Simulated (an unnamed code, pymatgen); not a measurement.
# From a powder pattern to the unit cell

Radiation: X-rays of λ = 0.6199 Å. One phase. It contains Rh, Sr and S.

Simulated with pymatgen: kinematic powder X-ray diffraction, neutral independent atoms without anomalous dispersion, Lorentz-polarisation factor of an unpolarised beam without monochromator; isotropic B of 0.91 Å² (Rh), 0.81 Å² (Sr) and 1.29 Å² (S). Listed are lines of intensity 1 or more between 1° and 35°.

2θ in degrees (relative intensity): 7.603 (13), 10.760 (100), 13.188 (10), 15.240 (64), 17.051 (5.1), 18.693 (45), 21.617 (43), 22.945 (2.3), 24.205 (20), 25.406 (3.2), 26.555 (14), 28.727 (22), 30.758 (6.0), 32.674 (10), 33.596 (1.1), 34.496 (15)

Find the lattice, the cell and the symmetry.

Take 1/d² = (2 sin θ/λ)² for each line. The values are whole multiples N of one number, 0.045756 Å⁻², so the metric is cubic with N = h² + k² + l².

| 2θ (°) | 1/d² (Å⁻²) | N | hkl | a = d√N (Å) |
| --- | --- | --- | --- | --- |
| 7.603 | 0.04576 | 1 | 100 | 4.6750 |
| 10.760 | 0.09151 | 2 | 110 | 4.6750 |
| 13.188 | 0.13726 | 3 | 111 | 4.6750 |
| 15.240 | 0.18303 | 4 | 200 | 4.6749 |
| 17.051 | 0.22877 | 5 | 210 | 4.6750 |
| 18.693 | 0.27455 | 6 | 211 | 4.6749 |
| 21.617 | 0.36605 | 8 | 220 | 4.6749 |
| 22.945 | 0.41179 | 9 | 221, 300 | 4.6750 |
| 24.205 | 0.45757 | 10 | 310 | 4.6749 |
| 25.406 | 0.50333 | 11 | 311 | 4.6749 |
| 26.555 | 0.54906 | 12 | 222 | 4.6750 |
| 28.727 | 0.64058 | 14 | 321 | 4.6749 |
| 30.758 | 0.73210 | 16 | 400 | 4.6749 |
| 32.674 | 0.82360 | 18 | 411, 330 | 4.6750 |
| 33.596 | 0.86938 | 19 | 331 | 4.6749 |
| 34.496 | 0.91515 | 20 | 420 | 4.6749 |

Cell: a = 4.6749 Å; volume 102.2 Å³.

In the true structure no condition holds for general hkl: the lattice is primitive. The space group sets no further condition on zones or rows. Absences alone leave P23, Pm-3, P432, P-43m and Pm-3m; intensities must choose among them.

The lines alone don't give the cell's content. In the model, 1 formula unit of SrRhS3 fills the cell, 20.4 Å³ a site, density 4.66 g/cm³.

The pattern was computed from this structure, SrRhS3, Pm-3m (no. 221):

```
site  atom    x    y    z
  1b    Rh  1/2  1/2  1/2
  1a    Sr    0    0    0
  3c     S    0  1/2  1/2
```

The structure is made up (other elements in a known structure type) and was relaxed with DFT (PBEsol) in that symmetry; it need not be stable.

Run times and hardware (SrRhS3), all on 4 threads of Intel Xeon Platinum 8375C at 2.90GHz (Ice Lake), shared host:

| program | run | level | atoms | k-mesh | cutoff | wall time |
| --- | --- | --- | --- | --- | --- | --- |
| pymatgen | X-ray powder pattern | – | – | – | – | 1.3 s |
| unnamed code | cell relaxation | PBEsol | 5 | 6×6×6 | 420 eV | 4.6 s |

[Logs are printed without paths, hosts, clocks, repeated set-up lines and the standing remarks that a program may print on its own settings, such as how far it seeks lower states.]

[A formula made up here can match a known compound.]
